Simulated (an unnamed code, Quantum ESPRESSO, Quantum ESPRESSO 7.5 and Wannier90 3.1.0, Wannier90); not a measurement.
# Ballistic channels from Wannier functions: straight Ge chain, spacing 2.35 Å

How many channels does the wire offer, and does a small Wannier basis get them right? The wire: straight Ge chain, spacing 2.35 Å.

Main program and level: Quantum ESPRESSO 7.5 and Wannier90 3.1.0; plane-wave DFT, PBE, PseudoDojo norm-conserving pseudopotentials (cross-check by the unnamed code with PAW datasets).

**1. The starting structure**

The cell holds 1 atom: 1 Ge. Cell: a = 8.000 Å, b = 8.000 Å, c = 2.350 Å, α = 90.0°, β = 90.0°, γ = 90.0°. Vacuum lies along a and b. The structure's axis is c.

**2. Self-consistent run**

Input file scf.in:

```
&control
  prefix = 'scf'
  outdir = './out'
  pseudo_dir = './pseudo'
  calculation = 'scf'
  tprnfor = .true.
/
&system
  ibrav = 0
  nat = 1
  ntyp = 1
  ecutwfc = 70
  ecutrho = 280
  occupations = 'smearing'
  smearing = 'mv'
  degauss = 0.005
/
&electrons
  conv_thr = 1e-07
  mixing_beta = 0.4
  electron_maxstep = 120
  mixing_mode = 'local-TF'
/
ATOMIC_SPECIES
  Ge  72.6300  Ge.dojo-sr-pbe-0.4.1-standard.upf
CELL_PARAMETERS angstrom
  8.00000000000000 0.00000000000000 0.00000000000000
  0.00000000000000 8.00000000000000 0.00000000000000
  0.00000000000000 0.00000000000000 2.35000000000000
ATOMIC_POSITIONS crystal
  Ge  0.000000000000 0.000000000000 0.000000000000
K_POINTS automatic
  1 1 32 0 0 0
```

Run with:

```bash
$ OMP_NUM_THREADS=1 mpirun -n 2 pw.x -nk 2 -in scf.in > scf.out
```

Log:

```text
Program PWSCF v.7.5 starts
[citation notice left out]

     Parallel version (MPI & OpenMP), running on       2 processor cores
     Number of MPI processes:                 2
     Threads/MPI process:                     1

     MPI processes distributed on     1 nodes
[...]
Current dimensions of program PWSCF are:
     Max number of different atomic species (ntypx) = 10
     Max number of k-points (npk) =  40000
     Max angular momentum in pseudopotentials (lmaxx) =  4
     Message from routine setup:
     using ibrav=0 with symmetry is DISCOURAGED, use correct ibrav instead

     K-points division:     npool     =       2
     Subspace diagonalization in iterative solution of the eigenvalue problem:
     a serial algorithm will be used

     G-vector sticks info
     --------------------
     sticks:   dense  smooth     PW     G-vecs:    dense   smooth      PW
     Sum        5089    5089   1481                80239    80239   12861

     Using Slab Decomposition

     bravais-lattice index     =            0
     lattice parameter (alat)  =      15.1178  a.u.
     unit-cell volume          =    1014.9495 (a.u.)^3
     number of atoms/cell      =            1
     number of atomic types    =            1
     number of electrons       =        14.00
     number of Kohn-Sham states=           11
     kinetic-energy cutoff     =      70.0000  Ry
     charge density cutoff     =     280.0000  Ry
     scf convergence threshold =      1.0E-07
     mixing beta               =       0.4000
     number of iterations used =            8  local-TF  mixing
     Exchange-correlation= PBE
                           (   1   4   3   4   0   0   0)

     celldm(1)=  15.117809  celldm(2)=   0.000000  celldm(3)=   0.000000
     celldm(4)=   0.000000  celldm(5)=   0.000000  celldm(6)=   0.000000

     crystal axes: (cart. coord. in units of alat)
               a(1) = (   1.000000   0.000000   0.000000 )
               a(2) = (   0.000000   1.000000   0.000000 )
               a(3) = (   0.000000   0.000000   0.293750 )

     reciprocal axes: (cart. coord. in units 2 pi/alat)
               b(1) = (  1.000000  0.000000  0.000000 )
               b(2) = (  0.000000  1.000000  0.000000 )
               b(3) = (  0.000000  0.000000  3.404255 )

     PseudoPot. # 1 for Ge read from file:
     ./pseudo/Ge.dojo-sr-pbe-0.4.1-standard.upf
     Pseudo is Norm-conserving + core correction, Zval = 14.0
     Generated using ONCVPSP code by D. R. Hamann
     Using radial grid of 1560 points,  6 beta functions with:
                l(1) =   0
                l(2) =   0
                l(3) =   1
                l(4) =   1
                l(5) =   2
                l(6) =   2

     atomic species   valence    mass     pseudopotential
     Ge               14.00    72.63000     Ge( 1.00)

     16 Sym. Ops., with inversion, found

   Cartesian axes

     site n.     atom                  positions (alat units)
         1        Ge     tau(   1) = (   0.0000000   0.0000000   0.0000000  )

     number of k points=    17  Marzari-Vanderbilt smearing, width (Ry)=  0.0050
                       cart. coord. in units 2pi/alat
        k(    1) = (   0.0000000   0.0000000   0.0000000), wk =   0.0625000
        k(    2) = (   0.0000000   0.0000000   0.1063830), wk =   0.1250000
        k(    3) = (   0.0000000   0.0000000   0.2127660), wk =   0.1250000
        k(    4) = (   0.0000000   0.0000000   0.3191489), wk =   0.1250000
        k(    5) = (   0.0000000   0.0000000   0.4255319), wk =   0.1250000
        k(    6) = (   0.0000000   0.0000000   0.5319149), wk =   0.1250000
        k(    7) = (   0.0000000   0.0000000   0.6382979), wk =   0.1250000
        k(    8) = (   0.0000000   0.0000000   0.7446809), wk =   0.1250000
        k(    9) = (   0.0000000   0.0000000   0.8510638), wk =   0.1250000
        k(   10) = (   0.0000000   0.0000000   0.9574468), wk =   0.1250000
[...]
k(   17) = (   0.0000000   0.0000000  -1.7021277), wk =   0.0625000

     Dense  grid:    80239 G-vectors     FFT dimensions: (  81,  81,  24)

     Estimated max dynamical RAM per process >      99.38 MB

     Estimated total dynamical RAM >     179.18 MB

     Initial potential from superposition of free atoms

     starting charge      13.9992, renormalised to      14.0000

     negative rho (up, down):  4.282E-07 0.000E+00
     Starting wfcs are    9 randomized atomic wfcs +    2 random wfcs

     total cpu time spent up to now is        0.6 secs

     per-process dynamical memory:    56.4 Mb

     Self-consistent Calculation

     iteration #  1     ecut=    70.00 Ry     beta= 0.40
     Davidson diagonalization with overlap
     ethr =  1.00E-02,  avg # of iterations =  7.7

     Threshold (ethr) on eigenvalues was too large:
     Diagonalizing with lowered threshold

     Davidson diagonalization with overlap
     ethr =  8.78E-05,  avg # of iterations =  5.8

     total cpu time spent up to now is        4.0 secs

     total energy              =    -178.53135315 Ry
     estimated scf accuracy    <       0.01286029 Ry

     iteration #  2     ecut=    70.00 Ry     beta= 0.40
[...]
negative rho (up, down):  9.877E-07 0.000E+00

[...]
total energy              =    -178.52786132 Ry
     estimated scf accuracy    <       0.00752037 Ry

     iteration #  3     ecut=    70.00 Ry     beta= 0.40
[...]
total energy              =    -178.52831851 Ry
     estimated scf accuracy    <       0.00077085 Ry

     iteration #  4     ecut=    70.00 Ry     beta= 0.40
[...]
total energy              =    -178.52825198 Ry
     estimated scf accuracy    <       0.00027805 Ry

     iteration #  5     ecut=    70.00 Ry     beta= 0.40
[...]
total energy              =    -178.52831635 Ry
     estimated scf accuracy    <       0.00002497 Ry

     iteration #  6     ecut=    70.00 Ry     beta= 0.40
[...]
negative rho (up, down):  5.945E-06 0.000E+00

[...]
total energy              =    -178.52831631 Ry
     estimated scf accuracy    <       0.00001363 Ry

     iteration #  7     ecut=    70.00 Ry     beta= 0.40
[...]
total energy              =    -178.52831954 Ry
     estimated scf accuracy    <       0.00000138 Ry

     iteration #  8     ecut=    70.00 Ry     beta= 0.40
[...]
total energy              =    -178.52831976 Ry
     estimated scf accuracy    <       0.00000015 Ry

     iteration #  9     ecut=    70.00 Ry     beta= 0.40
[...]
End of self-consistent calculation

          k = 0.0000 0.0000 0.0000 (  9947 PWs)   bands (ev):

   -27.4571 -27.0563 -27.0562 -26.9432 -26.9432 -12.6232  -3.8486  -3.8486
     0.7688   2.2435   3.6931

          k = 0.0000 0.0000 0.1064 (  9979 PWs)   bands (ev):

   -27.4511 -27.0561 -27.0559 -26.9458 -26.9458 -12.5978  -3.8208  -3.8208
     0.7948   2.2699   3.3743

          k = 0.0000 0.0000 0.2128 (  9999 PWs)   bands (ev):

   -27.4330 -27.0552 -27.0551 -26.9531 -26.9531 -12.5216  -3.7375  -3.7375
     0.8727   2.3492   3.4532

          k = 0.0000 0.0000 0.3191 ( 10012 PWs)   bands (ev):

   -27.4038 -27.0538 -27.0537 -26.9649 -26.9649 -12.3942  -3.5990  -3.5990
     1.0024   2.4814   3.5844

          k = 0.0000 0.0000 0.4255 ( 10012 PWs)   bands (ev):

   -27.3645 -27.0518 -27.0518 -26.9807 -26.9807 -12.2153  -3.4059  -3.4059
     1.1833   2.6666   3.7689

          k = 0.0000 0.0000 0.5319 ( 10020 PWs)   bands (ev):

   -27.3166 -27.0494 -27.0494 -26.9999 -26.9999 -11.9842  -3.1590  -3.1590
     1.4144   2.9045   4.0046

[...]
the Fermi energy is    -2.8291 ev

!    total energy              =    -178.52831974 Ry
     estimated scf accuracy    <       0.00000004 Ry
     smearing contrib. (-TS)   =      -0.00005769 Ry
     internal energy E=F+TS    =    -178.52826205 Ry

     The total energy is F=E-TS. E is the sum of the following terms:
     one-electron contribution =    -241.44898171 Ry
     hartree contribution      =     124.19547620 Ry
     xc contribution           =     -43.49354995 Ry
     ewald contribution        =     -17.78120659 Ry

     convergence has been achieved in   9 iterations

     Forces acting on atoms (cartesian axes, Ry/au):

     atom    1 type  1   force =     0.00000000    0.00000000    0.00000000

     Total force =     0.000000     Total SCF correction =     0.000000

[...]
=------------------------------------------------------------------------------=
   JOB DONE.
=------------------------------------------------------------------------------=
```

The job ended after 16 s (2 MPI ranks of Arm Neoverse V2, shared host; peak memory 0.24 GiB; 32 s of CPU time).

This step gave:

```
free energy  : -2429.0015 eV
Fermi energy : -2.829 eV
```

The program's own clock; routines nest. Time by routine:

| routine | wall time (s) | calls |
| --- | --- | --- |
| PWSCF | 15.64 | 1 |
| electrons | 14.92 | 1 |
| c_bands | 10.15 | 10 |
| cegterg | 9.65 | 90 |
| fftw | 9.11 | 6430 |
| h_psi | 8.78 | 451 |
| vloc_psi | 8.26 | 451 |
| mix_rho | 2.56 | 10 |
| sum_band | 1.71 | 10 |
| ffts | 1.51 | 794 |
| init_run | 0.55 | 1 |
| v_of_rho | 0.45 | 10 |
| wfcinit | 0.37 | 1 |
| init_us_2 | 0.28 | 198 |

The run needed 9 iterations to bring the estimated error under 1e-07 Ry.

**3. Full uniform mesh without symmetry**

Wannier90 needs the states on a whole uniform mesh, listed point by point, without symmetry.

Input file nscf.in:

```
&control
  prefix = 'nscf'
  outdir = './out'
  pseudo_dir = './pseudo'
  calculation = 'nscf'
/
&system
  ibrav = 0
  nat = 1
  ntyp = 1
  ecutwfc = 70
  ecutrho = 280
  occupations = 'smearing'
  smearing = 'mv'
  degauss = 0.005
  nosym = .true.
  noinv = .true.
  nbnd = 17
/
&electrons
  conv_thr = 1e-09
  mixing_beta = 0.4
  electron_maxstep = 120
  mixing_mode = 'local-TF'
  diago_full_acc = .true.
/
ATOMIC_SPECIES
  Ge  72.6300  Ge.dojo-sr-pbe-0.4.1-standard.upf
CELL_PARAMETERS angstrom
  8.00000000000000 0.00000000000000 0.00000000000000
  0.00000000000000 8.00000000000000 0.00000000000000
  0.00000000000000 0.00000000000000 2.35000000000000
ATOMIC_POSITIONS crystal
  Ge  0.000000000000 0.000000000000 0.000000000000
K_POINTS crystal
16
  0.0000000000 0.0000000000 0.0000000000 0.0625
  0.0000000000 0.0000000000 0.0625000000 0.0625
  0.0000000000 0.0000000000 0.1250000000 0.0625
  0.0000000000 0.0000000000 0.1875000000 0.0625
  0.0000000000 0.0000000000 0.2500000000 0.0625
  0.0000000000 0.0000000000 0.3125000000 0.0625
  0.0000000000 0.0000000000 0.3750000000 0.0625
  0.0000000000 0.0000000000 0.4375000000 0.0625
  0.0000000000 0.0000000000 0.5000000000 0.0625
  0.0000000000 0.0000000000 0.5625000000 0.0625
  0.0000000000 0.0000000000 0.6250000000 0.0625
  0.0000000000 0.0000000000 0.6875000000 0.0625
  0.0000000000 0.0000000000 0.7500000000 0.0625
  0.0000000000 0.0000000000 0.8125000000 0.0625
  0.0000000000 0.0000000000 0.8750000000 0.0625
  0.0000000000 0.0000000000 0.9375000000 0.0625
```

Run with:

```bash
$ cp -r out/scf.save out/nscf.save
$ cp out/scf.xml out/nscf.xml
$ OMP_NUM_THREADS=1 mpirun -n 2 pw.x -nk 1 -in nscf.in > nscf.out
```

Log:

```text
[banner, memory and clock lines left out]
Program PWSCF v.7.5 starts
[citation notice left out]

[...]
bravais-lattice index     =            0
     lattice parameter (alat)  =      15.1178  a.u.
     unit-cell volume          =    1014.9495 (a.u.)^3
     number of atoms/cell      =            1
     number of atomic types    =            1
     number of electrons       =        14.00
     number of Kohn-Sham states=           17
     kinetic-energy cutoff     =      70.0000  Ry
     charge density cutoff     =     280.0000  Ry
     Exchange-correlation= PBE
                           (   1   4   3   4   0   0   0)

[...]
PseudoPot. # 1 for Ge read from file:
     ./pseudo/Ge.dojo-sr-pbe-0.4.1-standard.upf
     Pseudo is Norm-conserving + core correction, Zval = 14.0
     Generated using ONCVPSP code by D. R. Hamann
     Using radial grid of 1560 points,  6 beta functions with:
                l(1) =   0
                l(2) =   0
                l(3) =   1
                l(4) =   1
                l(5) =   2
                l(6) =   2

     atomic species   valence    mass     pseudopotential
     Ge               14.00    72.63000     Ge( 1.00)

     No symmetry found

[...]
number of k points=    16  Marzari-Vanderbilt smearing, width (Ry)=  0.0050
[...]
Dense  grid:    80239 G-vectors     FFT dimensions: (  81,  81,  24)

     The potential is recalculated from file :
     ./out/nscf.save/charge-density

     Starting wfcs are    9 randomized atomic wfcs +    8 random wfcs

     Band Structure Calculation
     Davidson diagonalization with overlap

     ethr =  7.14E-12,  avg # of iterations = 52.9

     End of band structure calculation

          k = 0.0000 0.0000 0.0000 (  9947 PWs)   bands (ev):

   -27.4606 -27.0592 -27.0592 -26.9466 -26.9466 -12.6254  -3.8500  -3.8500
     0.7690   2.2433   3.3477   3.6942   3.6942   4.2314   6.2752   6.2752
     6.8779

          k = 0.0000 0.0000 0.2128 (  9999 PWs)   bands (ev):

   -27.4366 -27.0582 -27.0581 -26.9565 -26.9565 -12.5238  -3.7389  -3.7389
     0.8729   2.3491   3.4528   3.8008   3.8008   4.3318   6.3816   6.3816
     6.9816

[...]
the Fermi energy is    -2.8284 ev
     (compare with:    -2.8291 eV, computed in scf)

[...]
```

It took 18 s on 2 MPI ranks; peak memory 0.12 GiB.

This step gave:

```
Fermi energy : -2.828 eV
```

The program's own clock; routines nest. Time by routine:

| routine | wall time (s) | calls |
| --- | --- | --- |
| PWSCF | 17.29 | 1 |
| electrons | 17.13 | 1 |
| c_bands | 17.13 | 1 |
| cegterg | 16.51 | 49 |
| h_psi | 14.14 | 912 |
| vloc_psi | 13.47 | 912 |
| fftw | 12.77 | 14762 |
| h_psi:calbec | 0.32 | 912 |
| calbec | 0.31 | 912 |
| add_vuspsi | 0.29 | 912 |
| cdiaghg | 0.22 | 863 |
| g_psi | 0.12 | 847 |
| init_run | 0.1 | 1 |
| hinit0 | 0.05 | 1 |

[end of part 1 of 5]

[Logs are printed without paths, hosts, clocks, repeated set-up lines and the standing remarks that a program may print on its own settings, such as how far it seeks lower states.]

[Hosts, paths, dates, database ids (printed as entryN), source tags and the programs' standing remarks are cut or masked in the printed files.]

[Maps of the electrostatic potential energy from the unnamed code leave out the sawtooth potential of an applied field or a dipole correction, so their vacuum need not be flat; planar profiles and work functions include it.]
